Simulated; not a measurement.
# LiZnI3 (model cell, started as cubic perovskite with Zn in the octahedra): a soft mode frozen in, part 3 of 3

Which phase does LiZnI3 (model cell, started as cubic perovskite with Zn in the octahedra) fall into along its unstable mode, and how much energy does it gain?

DFT PBEsol, scalar-relativistic, plane waves, PAW; PAW set soft_1.

So far. Step 5 (Energy along the mode, all amplitudes (two of the runs …): The lowest of the steps tried is the last one, at 0.6 Å, 25.8 meV/atom below the parent; the bottom of the well need not coincide with a step. Step 7 (The new phase in its own primitive cell): The largest force component left is 0.35 meV/Å and the pressure is 0.000 GPa, within the tolerances set. The cell now holds 41.65 Å³/atom. The relaxed cell has a, b, c = 4.174, 8.048, 12.398 Å (conventional setting).

The structure was built from a prototype and need not be the compound's stable phase.

## (8) Modes of the new phase, k-mesh 6×4×4, occupations fixed

A relaxed structure may still be a saddle point, so its zone-centre modes are computed. The response to a homogeneous field gives the Born charges and the dielectric tensor.

File input.yaml:

```yaml
crystal:
  lattice:
    - [4.1741905316, 0.0, 0.0]
    - [0.0, 4.0237859317, 6.198798808]
    - [0.0, -4.0237859317, 6.198798808]
  atoms:
    - { symbol: Li, position: [0.0, 0.8220967409, 0.8220967409] }
    - { symbol: Zn, position: [0.5, 0.4298425589, 0.4298425589] }
    - { symbol: I, position: [0.5, 0.5681156947, 0.0480972989] }
    - { symbol: I, position: [0.5, 0.0480972989, 0.5681156947] }
    - { symbol: I, position: [0.0, 0.5594331357, 0.5594331357] }
kpoints:
  mp_grid: { grid: [6, 4, 4] }
hamiltonian:
  xc: pbesol
  pseudopotentials: { kind: paw, paw: { folder: soft_1 }, xc_functional: pbe }
scf:
  occupations: { method: fixed }
output:
  eigenvalues: true
phonons:
  method: dfpt
  dielectric: true
  rigid_motions: translations
```

Started as:

```bash
> dft run input.yaml --threads 4 --pin off --max-ram 16384MiB --backend cpu --events-out ev --progress --plain --runs-dir out
```

Numbers of over 12 decimals in the logs are rounded to 6 here.

Output:

```text
[...]
Crystal: 5 atoms, lattice volume = 208.231 Å³
Basis set: ecut = 420 eV, 4077 PW (Γ), exchange–correlation on 60×100×100 points (8 copies of the dense FFT grid, shifted against one another)
Bands: 40, of which v1, the nominal top of the filled ones, is band 33 counted from 1 (32 counted from 0)
Symmetry: 4 space group operations
k-points: 52 of 96 (irreducible under 1 space group operation, time reversal used)
[...]
SCF iter   1: F=—  HF=-25786.316228 eV  |F-HF|=—  |Δ(HF+E_count)|=         —  Δρ=5.08e-2  dr2=4.61e0  ethr=3.10e-3  ⟨swp⟩=5.5  Hψ=7973  notcnv=0  defer=234
[...]
SCF iter  14: F=-25784.892112 eV  HF=-25784.892112 eV  |F-HF|=1.82e-11  |Δ(HF+E_count)|=    0.00e0  Δρ=7.92e-8  dr2=1.16e-11  ethr=1.00e-12  ⟨swp⟩=19.8  Hψ=16119  notcnv=0
SCF 1 converged in 14 iterations: F = -25784.892112 eV  dr2 = 1.16e-11
[...]
NSCF: frozen V_eff on 2 k-points
DFPT response loops at Γ: preconditioner auto → none (the input reference at scf.mixing.eps_inf says where Resta's filter doesn't serve); β = 0.50; Broyden in place of MSR1
── the response to a field inside a basis, on 8×6×6 k-points: an SCF that follows is theirs, and a resumed run solves both again ──
Bands: 34, of which v1, the nominal top of the filled ones, is band 33 counted from 1 (32 counted from 0)
k-points: 48 of 288 (time reversal used)
[...]
Eigensolver: Dense (48 Hₖ)
SCF iter   1: F=—  HF=-25784.808643 eV  |F-HF|=—  |Δ(HF+E_count)|=         —  Δρ=1.70e-4  dr2=2.63e-5  ethr=1.00e-1
[...]
SCF iter   6: F=-25784.808676 eV  HF=-25784.808676 eV  |F-HF|=3.22e-9  |Δ(HF+E_count)|=   5.74e-8  Δρ=1.34e-6  dr2=1.59e-8  ethr=1.68e-10
SCF 1 converged in 6 iterations: F = -25784.808676 eV  dr2 = 1.59e-8
[...]
WARN: field response: ε∞ stands inside a basis, on 8×6×6 points; the force constants stand on the 6×4×4 k-mesh, whose period is 11.43 times the interband length at k = (0.0000, 0.0000, 0.0000), direct gap 2.311 eV, under 14: take them and everything formed from them as unconverged, and compare with a denser kpoints.mp_grid
SCF converged after 14 iterations
Free energy (F): -25784.892112 eV
[...]
Internal energy: -25784.892112 eV  (E = F + TS)
E sigma→0 (E₀):  -25784.892112 eV
Fermi energy:    2.013721 eV
[...]
--- Band table (eV; the first three rows and the last of 52) ---
  k-point 0: bands = [... 29 lower, 1.6998, 1.8169, 1.9015, 2.0106, 4.3215, 6.3728, 6.4421, 7.7301, ... 3 higher]
  k-point 1: bands = [... 29 lower, 1.4072, 1.7303, 1.8314, 1.9943, 4.8787, 6.6904, 6.7924, 7.8656, ... 3 higher]
  k-point 2: bands = [... 29 lower, 0.9310, 1.6263, 1.8238, 1.9853, 5.2883, 7.1167, 7.3733, 7.8637, ... 3 higher]
  k-point 51: bands = [... 29 lower, 1.0101, 1.3230, 1.3672, 2.0137, 4.6259, 6.0138, 7.0628, 7.1569, ... 3 higher]
--- Phonons (Γ-DFPT): 12 representative perturbations + reference, on 52 of 96 k-points (Σ response iterations 45) ---
  k mesh reduced under 1 symmetry operation, with k and −k counted as one. Each operation leaves every solved perturbation unchanged. A smaller set is not considered because the run solves the response to a homogeneous field
  ASR residual: 1.425e-4 → 0.000e0 eV/Å²; symmetrization residual: 2.011e-6 eV/Å²
  ASR residual per site (eV/Å²): 6.19e-6 1.43e-4 1.42e-5 1.42e-5 3.64e-5
[...]
ε∞ (high-frequency dielectric tensor):
        3.721832     0.000000     0.000000
        0.000000     3.733375     0.000000
        0.000000     0.000000     3.403784
  softest optical mode at Γ: -15.70 cm⁻¹; the repairs (sum rule, projections) moved no ω² at Γ by more than (1.33 cm⁻¹)²
  Born effective charges Z* (e; rows j = field, columns β = displacement):
    site 0:
         1.37033    0.00000    0.00000
         0.00000    1.50213    0.00000
         0.00000    0.00000    0.84970
    site 1:
         2.18939    0.00000    0.00000
         0.00000    2.12264    0.00000
         0.00000    0.00000    1.76454
    site 2:
        -0.88390    0.00000   -0.00000
        -0.00000   -1.66256    0.57599
        -0.00000    0.57526   -0.68005
    site 3:
        -0.88390    0.00000    0.00000
         0.00000   -1.66256   -0.57599
        -0.00000   -0.57526   -0.68005
    site 4:
        -1.79192    0.00000    0.00000
         0.00000   -0.29966    0.00000
         0.00000    0.00000   -1.25414
  Z* charge neutrality: 1.745e-2 e pre-enforcement
  solved inside a basis spanned on kpoints, on 8×6×6 k-points, its susceptibility summed on 12×8×8: ε∞ is read to err by 1.3e-2, Z* by 2.7e-2 e (field_mesh: kpoints solves on kpoints); Z* is corrected for what the basis lacks
  optical modes at Γ without the LO–TO term, one row a degenerate level:
      ω (cm⁻¹)  modes    IR ((D/Å)²/amu)
        -15.70      1             0.0044
         44.79      1             0.0364
         49.92      1             0.0000
         51.94      1             0.1519
         60.76      1             0.0616
        115.86      1             2.4564
        127.41      1             0.4382
        146.94      1             1.9244
        174.32      1             4.6343
        190.72      1             1.1170
        255.83      1             6.8409
        261.07      1             5.4423
  optical modes at Γ + LO–TO along q̂ = [1.0000, 0.0000, 0.0000]:
      ω (cm⁻¹)  modes    IR ((D/Å)²/amu)
        -15.70      1             0.0044
         45.50      1             0.0148
         49.92      1             0.0000
         51.94      1             0.1519
         60.76      1             0.0616
        115.86      1             2.4564
        127.41      1             0.4382
        158.78      1             0.8729
        174.32      1             4.6343
        190.72      1             1.1170
[...]
optical modes at Γ + LO–TO along q̂ = [0.0000, 1.0000, 0.0000]:
      ω (cm⁻¹)  modes    IR ((D/Å)²/amu)
[...]
optical modes at Γ + LO–TO along q̂ = [0.0000, 0.0000, 1.0000]:
      ω (cm⁻¹)  modes    IR ((D/Å)²/amu)
        -15.70      1             0.0044
         44.79      1             0.0364
         49.92      1             0.0000
         51.94      1             0.1519
         61.53      1             0.0157
        125.03      1             0.0640
        145.69      1             1.7534
        146.94      1             1.9244
        174.32      1             4.6343
        203.31      1             2.2401
        255.83      1             6.8409
        261.07      1             5.4423
```

The job ended after 4.5 min (4 threads of Arm Neoverse V1, shared host; peak memory 2.2 GiB).

Numbers from this step:

| Property | Result |
| --- | --- |
| sum-rule residual before enforcement | 1.43e-4 eV/Å² |
| miss of the charge sum rule | 0.01745 e |
| estimated error of the dielectric tensor | 0.01345 |
| estimated error of the Born charges | 0.02725 e |
| point group | mm2 |
| highest optical mode at the zone centre (no LO-TO term) | 261.1 cm⁻¹ |
| lowest optical zone-centre mode | -15.7 cm⁻¹ |
| mean high-frequency dielectric constant | 3.620 |
| largest Born charge (third of the trace) | 2.025 e |
| top of the zone-centre spectrum with the field | 295.8 cm⁻¹ |

Patterns of degenerate modes are one choice out of their space. The modes at Γ (shares of kinetic energy by element, %) (negative means imaginary):

```tsv
mode	frequency (cm⁻¹)	symmetry	Li %	Zn %	I %
1	-15.7	B2	1	0	99
2	0.0	acoustic	2	14	84
3	0.0	acoustic	2	14	84
4	0.0	acoustic	2	14	84
5	44.8	B1	2	24	74
6	49.9	A2	0	0	100
7	51.9	B2	1	16	83
8	60.8	A1	2	8	90
9	115.9	A1	86	0	13
10	127.4	A1	8	5	87
11	146.9	B1	0	61	39
12	174.3	B2	4	63	33
13	190.7	A1	2	73	26
14	255.8	B1	96	0	3
15	261.1	B2	93	7	1
```

Displacements in mode 1 (-15.7 cm⁻¹), the largest set to 1:
```
Li1  0.00 -0.59  0.00
Zn2  0.00  0.11  0.00
I3   0.00 -0.51 -0.88
I4   0.00 -0.51  0.88
I5   0.00  1.00  0.00
```

Displacements in mode 10 (127.4 cm⁻¹), the largest set to 1:
```
Li1  0.00  0.00 -1.00
Zn2  0.00  0.00 -0.25
I3   0.00  0.38 -0.16
I4   0.00 -0.38 -0.16
I5   0.00  0.00  0.51
```

Optical modes at the zone centre, without and with the macroscopic field of the longitudinal modes; each column is sorted by frequency, so a row need not hold one and the same mode. Modes with and without the field, by row:

```tsv
rank among optical modes	no field (cm⁻¹)	q along (1, 0, 0) (cm⁻¹)	q along (0, 1, 0) (cm⁻¹)	q along (0, 0, 1) (cm⁻¹)
1	-15.7	-15.7	-15.5	-15.7
2	44.8	45.5	44.8	44.8
3	49.9	49.9	49.9	49.9
4	51.9	51.9	54.3	51.9
5	60.8	60.8	60.8	61.5
6	115.9	115.9	115.9	125
7	127.4	127.4	127.4	145.7
8	146.9	158.8	146.9	146.9
9	174.3	174.3	190.7	174.3
10	190.7	190.7	197.2	203.3
11	255.8	261.1	255.8	255.8
12	261.1	293.2	295.8	261.1
```

Born charge (rows field, columns displacement) (e), principal values of the symmetric part by kind of site:

```tsv
atom	atoms with these values	low	middle	high	mean
Li1	1	0.85	1.37	1.50	1.24
Zn2	1	1.76	2.12	2.19	2.03
I3	2	-1.93	-0.88	-0.41	-1.08
I5	1	-1.79	-1.25	-0.30	-1.12
```

In full for Zn2:

```
2.19 0.00 0.00
0.00 2.12 0.00
0.00 0.00 1.76
```

High-frequency dielectric tensor:

```
3.72 0.00 0.00
0.00 3.73 0.00
0.00 0.00 3.40
```

Transverse modes; imaginary modes are left out. Infrared lines, with heights relative to the strongest:

```tsv
position (cm⁻¹)	label	relative intensity
45	B1	0.5
50	A2	0.0
52	B2	2.2
61	A1	0.9
116	A1	36
127	A1	6.4
147	B1	28
174	B2	68
191	A1	16
256	B1	100
261	B2	80
```

Before it was imposed, the acoustic sum rule was missed by 1.4e-4 eV/Å² and the charge sum rule by 0.017 e. Small misses are needed for a sound result but don't prove that mesh and cutoff are converged. The lowest optical mode is imaginary, 15.7i cm⁻¹, so the energy falls along it.

The log warns of the k mesh: “the force constants stand on the 6×4×4 k-mesh, whose period is 11.43 times the interband length at k = (0.0000, 0.0000, 0.0000), direct gap 2.311 eV, under 14: take them and everything formed from them as unconverged”.

## (9) Summary of results

```
unstable mode of the parent                                                      : q = (0, 0, 0), 171i cm⁻¹
depth at the lowest point sampled                                                : 25.8 meV/atom
largest atomic shift at that point                                               : 0.6 Å
space group reached (within 0.01 Å)                                              : Amm2
energy gained over the parent (first relaxation, on the mesh of the frozen mode) : 315 meV/atom
volume per atom, phase reached                                                   : 41.6 Å³
gap on the k-mesh, phase reached                                                 : 2.31 eV
lowest optical zone-centre mode, phase reached                                   : -15.7 cm⁻¹
highest optical mode at the zone centre (no LO-TO term), phase reached           : 261 cm⁻¹
```

**Reading.** Along this mode the structure falls into Amm2, 315 meV/atom below the parent. At the parent's cell the well is 25.80 meV/atom deep on the steps tried, with its lowest point at a shift of 0.6 Å. That is the last step tried, so the steps alone don't bracket the bottom of the well. Relaxing atoms and cell changes the gain by +288.76 meV/atom against the lowest step (energies at zero smearing). Most of the total comes from this relaxation. The new phase still has an imaginary mode at the zone centre of its cell, so it is a saddle point on the way to a lower structure. Of the 5 patterns followed to their end from this parent, this one reaches the lowest energy. Each path keeps the symmetry of its pattern, so a lower phase may lie along a pattern not tried. With the field response the log warns that the k mesh is coarse for the force constants too, so the frequencies may not be converged. With no gap, or one that is small against the smearing, the frequencies hang on the k mesh and the smearing, most of all near Kohn anomalies. Spin-orbit coupling is left out, which can matter for the heavy elements here. The PAW files were made for PBE and serve the other functionals too. The starting cell was built on a prototype and not taken from a measurement, so the phase need not exist.

[Logs are printed without paths, hosts, clocks, repeated set-up lines and the standing remarks that a program may print on its own settings, such as how far it seeks lower states.]

[Hosts, paths, dates, database ids (printed as entryN), source tags and the programs' standing remarks are cut or masked in the printed files.]
